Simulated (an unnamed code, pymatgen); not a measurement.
# An unknown phase: cell and symmetry from its lines

A single-phase powder gives the lines below with neutrons of λ = 1.909 Å. Its formula is Mo3SeS2.

Calculated pattern (pymatgen): kinematic powder neutron diffraction, constant wavelength, bound coherent scattering lengths of natural elements, Lorentz factor 1/(sin² θ cos θ), nuclear scattering alone, isotropic B of 0.79 Å² (Mo), 0.68 Å² (Se) and 0.93 Å² (S). In this Laue class inequivalent planes fall at the same angle; a line is named by one strong member, which may differ between radiations. Listed are lines of intensity 0.1 or more between 10° and 85°.

```
2θ (°)      I
15.044   14.0
30.356    5.8
32.886   14.8
34.073   27.9
38.498    6.2
41.552   49.5
46.249    1.6
48.932   10.1
53.142   76.0
57.949  100.0
60.238    6.1
62.437   42.5
66.823    8.4
67.496    0.1
68.258    3.9
68.961    8.0
71.742    2.1
73.798   18.3
77.162    4.0
78.465   18.5
79.186    4.5
82.502   37.7
84.426    4.9
```

Q: What are the crystal system, the lattice parameters and the possible space groups?

A cell with hexagonal axes accounts for every line: 1/d² = 4(h² + hk + k²)/(3a²) + l²/c². Least squares over the listed lines gives 4/(3a²) = 0.085856 and 1/c² = 0.002090 Å⁻².

| 2θ (°) | 1/d² obs | hkl | 1/d² calc |
| --- | --- | --- | --- |
| 15.044 | 0.01881 | 003 | 0.01881 |
| 30.356 | 0.07524 | 006 | 0.07524 |
| 32.886 | 0.08794 | 101 | 0.08795 |
| 34.073 | 0.09422 | 012 | 0.09422 |
| 38.498 | 0.11929 | 104 | 0.11930 |
| 41.552 | 0.13810 | 015 | 0.13811 |
| 46.249 | 0.16929 | 009 | 0.16929 |
| 48.932 | 0.18827 | 107 | 0.18827 |
| 53.142 | 0.21961 | 018 | 0.21962 |
| 57.949 | 0.25757 | 110 | 0.25757 |
| 60.238 | 0.27638 | 113 | 0.27638 |
| 62.437 | 0.29486 | 1 0 10 | 0.29486 |
| 66.823 | 0.33281 | 116 | 0.33281 |
| 67.496 | 0.33875 | 0 1 11 | 0.33875 |
| 68.258 | 0.34551 | 021 | 0.34552 |
| 68.961 | 0.35178 | 202 | 0.35179 |
| 71.742 | 0.37687 | 024 | 0.37687 |
| 73.798 | 0.39567 | 205 | 0.39568 |

(The table shows the first 18 lines; the rest index alike.) Cell: a = 3.9408 Å, c = 21.8739 Å; volume 294.2 Å³.

All indices obey -h+k+l=3n, so the lattice is rhombohedrally centred (R). The space group sets no further condition on zones or rows. Absences alone leave R3, R-3, R32, R3m and R-3m; intensities must choose among them.

In the model, 3 formula units of Mo3SeS2 fill the cell, 16.3 Å³ a site, density 7.30 g/cm³.

Structure used (Mo3SeS2, R-3m (no. 166)):

```
site  atom    x    y       z
  6c    Mo  2/3  1/3  0.9494
  3b    Mo  2/3  1/3     5/6
  3a    Se    0    0       0
  6c     S    0    0  0.7795
```

The structure is made up (other elements in a known structure type) and was relaxed with DFT (r2SCAN) in that symmetry; it need not be stable.

Run times and hardware (Mo3SeS2), all on 4 threads of Arm Neoverse V2, shared host:

| program | run | level | atoms | k-mesh | cutoff | wall time |
| --- | --- | --- | --- | --- | --- | --- |
| pymatgen | neutron powder pattern | – | – | – | – | 1.3 s |
| unnamed code | cell relaxation | r2SCAN | 6 | 8×8×8 | 500 eV | 89 s |

[Logs are printed without paths, hosts, clocks, repeated set-up lines and the standing remarks that a program may print on its own settings, such as how far it seeks lower states.]

[A formula made up here can match a known compound.]
